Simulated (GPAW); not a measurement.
# 1T-NiCl2 monolayer: simulated STM images

What would a tunnelling microscope show on 1T-NiCl2 monolayer?

Method: GPAW, PAW setups; layer in a repeated cell with vacuum, relaxation of atoms and in-plane cell, in the first sound run; inputs show where later runs differ, in GPAW 26.7.0.

This is a report of a sequence of runs, with most program output left out.

## (1) The structure

The cell holds 3 atoms: 2 Cl and 1 Ni. Its edges and angles: a = 3.500 Å, b = 3.500 Å, c = 19.829 Å, α = 90.0°, β = 90.0°, γ = 120.0°. Vacuum lies along c.

## (2) Relaxing the atoms

The atoms are relaxed first, since the surface dipole, and with it the work function, follows the positions of the outer layers.

Contents of run.py:

```python
import json
import numpy as np
from ase import Atoms
from ase.filters import FrechetCellFilter
from ase.optimize import BFGS
from gpaw import GPAW, PW

slab = Atoms(
    ['Cl', 'Ni', 'Cl'],
    positions=[
        [1.75000, 1.01036, 9.00000],
        [0.00000, 0.00000, 9.91443],
        [-0.00000, 2.02073, 10.82887]],
    cell=[[3.5, 0.0, 0.0], [-1.75, 3.03109, 0.0], [0.0, 0.0, 19.8289]],
    pbc=[True, True, True],
    magmoms=[0.0, 2.0, 0.0])

slab.calc = GPAW(mode=PW(600), xc='PBE', kpts={'size': (9, 9, 1), 'gamma': True},
                 occupations={'name': 'fermi-dirac', 'width': 0.05}, nbands='160%',
                 convergence={'density': 1e-05}, maxiter=200,
                 symmetry={'tolerance': 1e-3}, txt='slab.txt')
result = {}
# The in-plane cell is free; stress needs a cell that repeats along all three vectors
path = []
opt = BFGS(FrechetCellFilter(slab, mask=[1, 1, 0, 0, 0, 1]), maxstep=0.2)
opt.attach(lambda: path.append((slab.get_potential_energy(), slab.positions.tolist(), slab.get_forces().tolist())))
result['relaxed'] = bool(opt.run(fmax=0.02, steps=45))
result['path'] = path
result['cell'] = slab.cell.tolist()
print('in-plane lattice', slab.cell.cellpar().round(4)[[0, 1, 5]])
energy = slab.get_potential_energy()
fermi = slab.calc.get_fermi_level()
v = slab.calc.get_electrostatic_potential().mean((0, 1)) - fermi
n = slab.calc.get_pseudo_density().mean((0, 1))
L = slab.cell[2, 2]
z = np.arange(len(v)) * L / len(v)
low, high = slab.positions[:, 2].min(), slab.positions[:, 2].max()
below, above = np.interp([low - 6.8, high + 6.8], z, v)
slopes = [np.interp(x, z, np.gradient(v, z)) for x in (low - 6.8, high + 6.8)]
eps = np.array([[slab.calc.get_eigenvalues(k, s) for k in range(len(slab.calc.get_ibz_k_points()))]
                for s in range(slab.calc.get_number_of_spins())]) - fermi
top, bottom = eps[eps < 0].max(), eps[eps > 0].min()
dipole = slab.get_dipole_moment()[2]
print(f'energy {energy:.4f} eV, Fermi level {fermi:.4f} eV, dipole {dipole:.5f} e A')
print(f'potential 6.8 A off the faces, from the Fermi level: lower {below:.4f} eV, upper {above:.4f} eV')
print(f'slope of the potential there: lower {slopes[0]:.5f}, upper {slopes[1]:.5f} eV/A')
print(f'nearest levels on the mesh: {top:.4f} and {bottom:.4f} eV')
print('magnetic moment', round(slab.get_magnetic_moment(), 3))
result.update(energy=energy, fermi=fermi, dipole=dipole, below=below, above=above, slopes=slopes, edges=[top, bottom],
              z=z.tolist(), v=v.tolist(), n=n.tolist(), positions=slab.positions.tolist(),
              forces=slab.get_forces(apply_constraint=False).tolist(), moments=slab.get_magnetic_moments().tolist())
json.dump(result, open('result.json', 'w'))
```

Command:

```bash
$ OMP_NUM_THREADS=1 OPENBLAS_NUM_THREADS=1 python run.py
```

Elapsed: 18 min, on 1 thread of Intel Xeon Platinum 8259CL at 2.50GHz (Skylake/Cascade Lake), shared host; peak memory 0.47 GiB.

Numbers from this step:

| Quantity | Value |
| --- | --- |
| dipole along the normal | -2.88e-4 e·Å |
| levels nearest the Fermi level on the mesh | -0.5790, 0.6459 eV from the Fermi level |
| site moments | 0.1334, 1.489, 0.1334 μB |
| sum of the site moments | 1.756 μB |

Table of electrostatic potential energy of an electron (without an applied field's), less the Fermi level, planar mean by z:

```csv
z (Å),"electrostatic potential energy of an electron (without an applied field's), less the Fermi level, planar mean (eV)"
0.0,6.04
0.5,6.04
1.0,6.04
1.5,6.04
2.0,6.04
2.5,6.04
3.0,6.04
3.5,6.04
4.0,6.04
4.5,6.04
5.0,6.04
5.5,6.03
6.0,6.03
6.5,6.00
7.0,5.84
7.5,5.00
8.0,0.480
8.5,-13.3
9.0,-6.74
9.5,-4.81
10.0,-8.08
10.5,-3.67
11.0,-11.1
11.5,-8.32
12.0,2.87
12.5,5.46
13.0,5.93
13.5,6.02
14.0,6.04
14.5,6.04
15.0,6.04
15.5,6.04
16.0,6.04
16.5,6.04
17.0,6.04
17.5,6.04
18.0,6.04
18.5,6.04
19.0,6.04
19.5,6.04
```

Table of pseudo valence density, planar mean by z:

```csv
z (Å),"pseudo valence density, planar mean (e/Å³)"
5,1.6e-5
6,4.3e-4
7,0.0124
8,0.291
9,0.495
10,1.84
11,0.484
12,0.191
13,0.00689
14,2.4e-4
15,9.4e-6
```

Site moment by atom:

```csv
atom,site moment (μB)
Cl1,0.13
Ni2,1.49
Cl3,0.13
```

The relaxation lowered the energy of the cell by 1.62 eV (energies extrapolated to zero smearing; the optimiser's log prints free energies). The largest force left on a free atom is 4.5e-4 eV/Å.

## (3) Plane waves, PBE

With the geometry fixed, the planar mean of the potential gives the vacuum level on each side.

This step: GPAW, PAW setups; slab in vacuum (GPAW 26.7.0).

The cell differs from the one that the last finished run ended in (c 19.829 → 20.622 Å).

Contents of run.py:

```python
import json
import numpy as np
from ase import Atoms
from ase.dft.stm import STM
from gpaw import GPAW, PW

slab = Atoms(
    ['Cl', 'Ni', 'Cl'],
    positions=[
        [1.74914, 1.00986, 9.00000],
        [-0.00000, 0.00000, 10.31107],
        [0.00000, 2.01974, 11.62214]],
    cell=[[3.49828, -0.0, 0.0], [-1.74914, 3.0296, 0.0], [0.0, 0.0, 20.6221]],
    pbc=[True, True, False],
    magmoms=[0.0, 2.0, 0.0])

slab.calc = GPAW(mode=PW(400), xc='PBE', kpts={'size': (9, 9, 1), 'gamma': True},
                 occupations={'name': 'fermi-dirac', 'width': 0.05}, nbands='160%',
                 convergence={'density': 1e-05}, maxiter=200,
                 poissonsolver={'dipolelayer': 'xy'},
                 symmetry={'tolerance': 1e-3}, txt='slab.txt')
result = {}
energy = slab.get_potential_energy()
fermi = slab.calc.get_fermi_level()
v = slab.calc.get_electrostatic_potential().mean((0, 1)) - fermi
n = slab.calc.get_pseudo_density().mean((0, 1))
L = slab.cell[2, 2]
z = np.arange(len(v)) * L / len(v)
low, high = slab.positions[:, 2].min(), slab.positions[:, 2].max()
below, above = np.interp([low - 6.8, high + 6.8], z, v)
slopes = [np.interp(x, z, np.gradient(v, z)) for x in (low - 6.8, high + 6.8)]
eps = np.array([[slab.calc.get_eigenvalues(k, s) for k in range(len(slab.calc.get_ibz_k_points()))]
                for s in range(slab.calc.get_number_of_spins())]) - fermi
top, bottom = eps[eps < 0].max(), eps[eps > 0].min()
dipole = slab.get_dipole_moment()[2]
print(f'energy {energy:.4f} eV, Fermi level {fermi:.4f} eV, dipole {dipole:.5f} e A')
print(f'potential 6.8 A off the faces, from the Fermi level: lower {below:.4f} eV, upper {above:.4f} eV')
print(f'slope of the potential there: lower {slopes[0]:.5f}, upper {slopes[1]:.5f} eV/A')
print(f'nearest levels on the mesh: {top:.4f} and {bottom:.4f} eV')
print('magnetic moment', round(slab.get_magnetic_moment(), 3))
result.update(energy=energy, fermi=fermi, dipole=dipole, below=below, above=above, slopes=slopes, edges=[top, bottom],
              z=z.tolist(), v=v.tolist(), n=n.tolist(), positions=slab.positions.tolist(),
              forces=slab.get_forces(apply_constraint=False).tolist(), moments=slab.get_magnetic_moments().tolist())

# Images need the states of the whole zone, up to time reversal
slab.calc = slab.calc.fixed_density(symmetry={'point_group': False}, txt='states.txt', nbands='280%',
                                    convergence={'bands': 'CBM+2.3'})
stm = STM(slab)
result['stm'] = []
for bias in [-1.5, 2.0]:
    height = high + 4.0
    current = stm.get_averaged_current(bias, height)
    x, y, h = stm.scan(bias, current)
    i, f = divmod(height / L * stm.ldos.shape[2], 1)
    I = abs((1 - f) * stm.ldos[:, :, int(i)] + f * stm.ldos[:, :, int(i) + 1])
    print(f'bias {bias} V: mean current at 4.0 A {current:.4e}, corrugation {np.ptp(h):.4f} A')
    result['stm'].append(dict(bias=bias, current=current, h=(h - high).tolist(), I=I.tolist()))
json.dump(result, open('result.json', 'w'))
```

The job ended after 4.8 min (1 thread; peak memory 0.54 GiB).

Numbers from this step:

```
dipole along the normal                    : 4.03e-4 e·Å
levels nearest the Fermi level on the mesh : -0.5792, 0.6461 eV from the Fermi level
upper work function                        : 6.033 eV
lower work function                        : 6.040 eV
site moments                               : 0.1321, 1.489, 0.1321 μB
corrugation -1.5                           : 0.1826 Å
corrugation 2                              : 0.1323 Å
upper ionisation energy                    : 6.612 eV
sum of the site moments                    : 1.753 μB
```

Table of electrostatic potential energy of an electron (without an applied field's), less the Fermi level, planar mean by z:

```csv
z (Å),"electrostatic potential energy of an electron (without an applied field's), less the Fermi level, planar mean (eV)"
0,6.04
1,6.04
2,6.04
3,6.04
4,6.04
5,6.04
6,6.04
7,5.99
8,4.55
9,-14.4
10,-5.96
11,-3.86
12,-5.02
13,5.63
14,6.02
15,6.03
16,6.03
17,6.03
18,6.03
19,6.03
20,6.03
```

Table of pseudo valence density, planar mean by z:

```csv
z (Å),"pseudo valence density, planar mean (e/Å³)"
6.0,1.1e-4
6.5,6.2e-4
7.0,0.00329
7.5,0.0173
8.0,0.0974
8.5,0.351
9.0,0.431
9.5,0.488
10.0,1.17
10.5,1.56
11.0,0.483
11.5,0.460
12.0,0.410
12.5,0.142
13.0,0.0277
13.5,0.00488
14.0,9.0e-4
14.5,1.8e-4
```

Tip height over the top atom over a1 and a2. Sample bias -1.5 V, constant current at the mean current 4.0 Å over the top atom.

Ten even steps from '0' (3.92 Å) to '9' (4.10 Å):
```
000134556655431000
001345666665431000
013567777776531000
234677888776432000
345778998775432112
356789998765322122
456789987654321123
566788876653211123
566777766532111123
556777655321111123
455665543211111123
344544332111111123
333333221111111122
211122211111111122
000001111111111110
000001222222222100
000002233333322000
000023345554332000
```
Columns: a1 from 0 to 0.944; rows upwards: a2 from 0 to 0.944.

Local density of states summed over the bias window over a1 and a2. Sample bias -1.5 V, constant height 4.0 Å over the top atom.

Ten even steps from '0' (1.28 × 1e-6 arbitrary) to '9' (2.30 × 1e-6 arbitrary):
```
000123445544321000
001234566654321000
012356777765321000
123568898865321101
234689999864321111
245789998754221112
346799997643211112
356789876532111112
356788765321100112
345666543211000112
344554432110000112
233333221100000112
222222211000000112
111111111000001111
000011111111111111
000001111111111100
000011222222221100
000012233333221000
```
Columns: a1 from 0 to 0.944; rows upwards: a2 from 0 to 0.944.

Tip height over the top atom over a1 and a2. Sample bias 2 V, constant current at the mean current 4.0 Å over the top atom.

Ten even steps from '0' (3.95 Å) to '9' (4.08 Å):
```
111123344443321111
111245555555421111
112466666666421111
124677777776421111
235678998765321221
235679997653222222
345679976543222222
345678765432122212
345677654321122112
345676543210111012
335665332100000012
234443221110001112
222222222210012222
111111222210122221
111112222100122221
101112221111122211
111111222222221111
111112233333221111
```
Columns: a1 from 0 to 0.944; rows upwards: a2 from 0 to 0.944.

Local density of states summed over the bias window over a1 and a2. Sample bias 2 V, constant height 4.0 Å over the top atom.

Values in units of 1e-6 arbitrary, 12 rows by 16 columns, each cell a mean:
```
1.5 1.5 1.5 1.6 1.6 1.7 1.7 1.8 1.8 1.7 1.7 1.6 1.5 1.5 1.5 1.5
1.5 1.5 1.6 1.7 1.8 1.9 1.9 1.9 1.9 1.9 1.8 1.7 1.5 1.5 1.5 1.5
1.5 1.6 1.8 1.9 2.0 2.0 2.0 2.0 2.0 1.9 1.8 1.6 1.5 1.5 1.5 1.5
1.6 1.7 1.8 1.9 2.0 2.0 2.0 2.0 1.9 1.8 1.7 1.6 1.6 1.6 1.6 1.6
1.6 1.7 1.8 1.9 2.0 2.0 1.9 1.9 1.8 1.7 1.6 1.6 1.6 1.6 1.6 1.6
1.7 1.8 1.8 1.9 2.0 1.9 1.9 1.8 1.7 1.6 1.5 1.6 1.6 1.6 1.5 1.6
1.6 1.7 1.8 1.9 1.9 1.8 1.7 1.6 1.6 1.5 1.5 1.5 1.5 1.5 1.5 1.6
1.6 1.6 1.7 1.8 1.7 1.6 1.6 1.6 1.5 1.5 1.4 1.4 1.5 1.5 1.5 1.6
1.5 1.5 1.6 1.6 1.5 1.6 1.6 1.6 1.5 1.5 1.5 1.5 1.5 1.6 1.6 1.6
1.5 1.5 1.5 1.5 1.5 1.6 1.6 1.6 1.5 1.5 1.5 1.5 1.6 1.6 1.6 1.5
1.5 1.5 1.5 1.5 1.5 1.6 1.6 1.6 1.5 1.5 1.5 1.6 1.6 1.6 1.5 1.5
1.5 1.5 1.5 1.5 1.5 1.6 1.6 1.6 1.6 1.6 1.6 1.6 1.5 1.5 1.5 1.5
```
Columns: a1 from 0 to 0.944; rows upwards: a2 from 0 to 0.944.

The layer is gapped, so the Fermi level lies somewhere inside the gap, set by smearing and numerics, and these work functions are no property of the material; the band edges below the vacuum level are. The potential is flat to 8.9e-6 eV/Å where it is read, so the vacuum is wide enough.

## (4) A changed run

One more run, with changed settings.

run.py, as its differences from that of step 3:

```diff
@@ -3,3 +3,2 @@
 from ase import Atoms
-from ase.dft.stm import STM
 from gpaw import GPAW, PW
@@ -16,5 +15,5 @@
 
-slab.calc = GPAW(mode=PW(400), xc='PBE', kpts={'size': (9, 9, 1), 'gamma': True},
+slab.calc = GPAW(mode=PW(400), xc='PBE', kpts={'size': (1, 1, 1), 'gamma': True},
                  occupations={'name': 'fermi-dirac', 'width': 0.05}, nbands='160%',
-                 convergence={'density': 1e-05}, maxiter=200,
+                 convergence={'density': 1e-05}, maxiter=100,
                  poissonsolver={'dipolelayer': 'xy'},
@@ -43,16 +42,2 @@
               forces=slab.get_forces(apply_constraint=False).tolist(), moments=slab.get_magnetic_moments().tolist())
-
-# Images need the states of the whole zone, up to time reversal
-slab.calc = slab.calc.fixed_density(symmetry={'point_group': False}, txt='states.txt', nbands='280%',
-                                    convergence={'bands': 'CBM+2.3'})
-stm = STM(slab)
-result['stm'] = []
-for bias in [-1.5, 2.0]:
-    height = high + 4.0
-    current = stm.get_averaged_current(bias, height)
-    x, y, h = stm.scan(bias, current)
-    i, f = divmod(height / L * stm.ldos.shape[2], 1)
-    I = abs((1 - f) * stm.ldos[:, :, int(i)] + f * stm.ldos[:, :, int(i) + 1])
-    print(f'bias {bias} V: mean current at 4.0 A {current:.4e}, corrugation {np.ptp(h):.4f} A')
-    result['stm'].append(dict(bias=bias, current=current, h=(h - high).tolist(), I=I.tolist()))
 json.dump(result, open('result.json', 'w'))
```

It took 12 s on 1 thread; peak memory 0.19 GiB.

The run finished. A setting was moved off its sound value on purpose, so it serves as a test and not as the result.

The fault put into the input: one k-point (kpts = [1, 1]).

The two runs compared:

```csv
quantity,this run,sound run,difference
upper work function (eV),5.8936,6.0331,-0.139
lower work function (eV),5.9001,6.0396,-0.139
upper ionisation energy (eV),6.6591,6.6123,0.0468
sum of the site moments (μB),1.6423,1.7531,-0.111
```

The two runs differ clearly in the sum of the site moments: 1.64 μB against 1.75 μB.

## (5) Results

```yaml
work_function_upper_and_lower_face_fermi_level_placed_in_the_gap_by_the_smearing: 6.033 and 6.040 eV
ionisation_energy_from_the_upper_face_highest_filled_level_on_the_mesh: 6.61 eV
electron_affinity_from_the_upper_face_lowest_empty_kohn_sham_level_on_the_mesh: 5.39 eV
dipole_along_the_normal: 4.0e-4 e Å
corrugation_at_minus_1p5_v: 0.183 Å
corrugation_at_2_v: 0.132 Å
```

In words: The corrugation at constant current is largest at -1.5 V, where the tip height varies by 0.18 Å over the cell. Negative sample bias images filled states, positive bias empty ones. The levels nearest the Fermi level on the mesh lie 1.23 eV apart, so the slab is gapped there: the smearing puts the Fermi level inside the gap, and from either face the ionisation energy is the work function plus 0.58 eV. Both are Kohn-Sham levels on the mesh, and semilocal gaps are too small, so the affinity tends to come out too large and the ionisation energy too small. The images are of Tersoff-Hamann type: an s-wave tip, no tip-sample forces, heights closer than in a microscope. Biases count from a Fermi level whose place in the gap is arbitrary, so only their reach past the band edges has a meaning. The small printed dipole stands for a step of -6.9 meV from the lower to the upper face, and the probes find -6.5 meV; values this small are near the numerical noise of both. One magnetic start was tried; another order may lie lower. The layer's cell and atoms come from the relaxation; spin-orbit coupling and temperature are left out.

[Logs are printed without paths, hosts, clocks, repeated set-up lines and the standing remarks that a program may print on its own settings, such as how far it seeks lower states.]

[Hosts, paths, dates, database ids (printed as entryN), source tags and the programs' standing remarks are cut or masked in the printed files.]
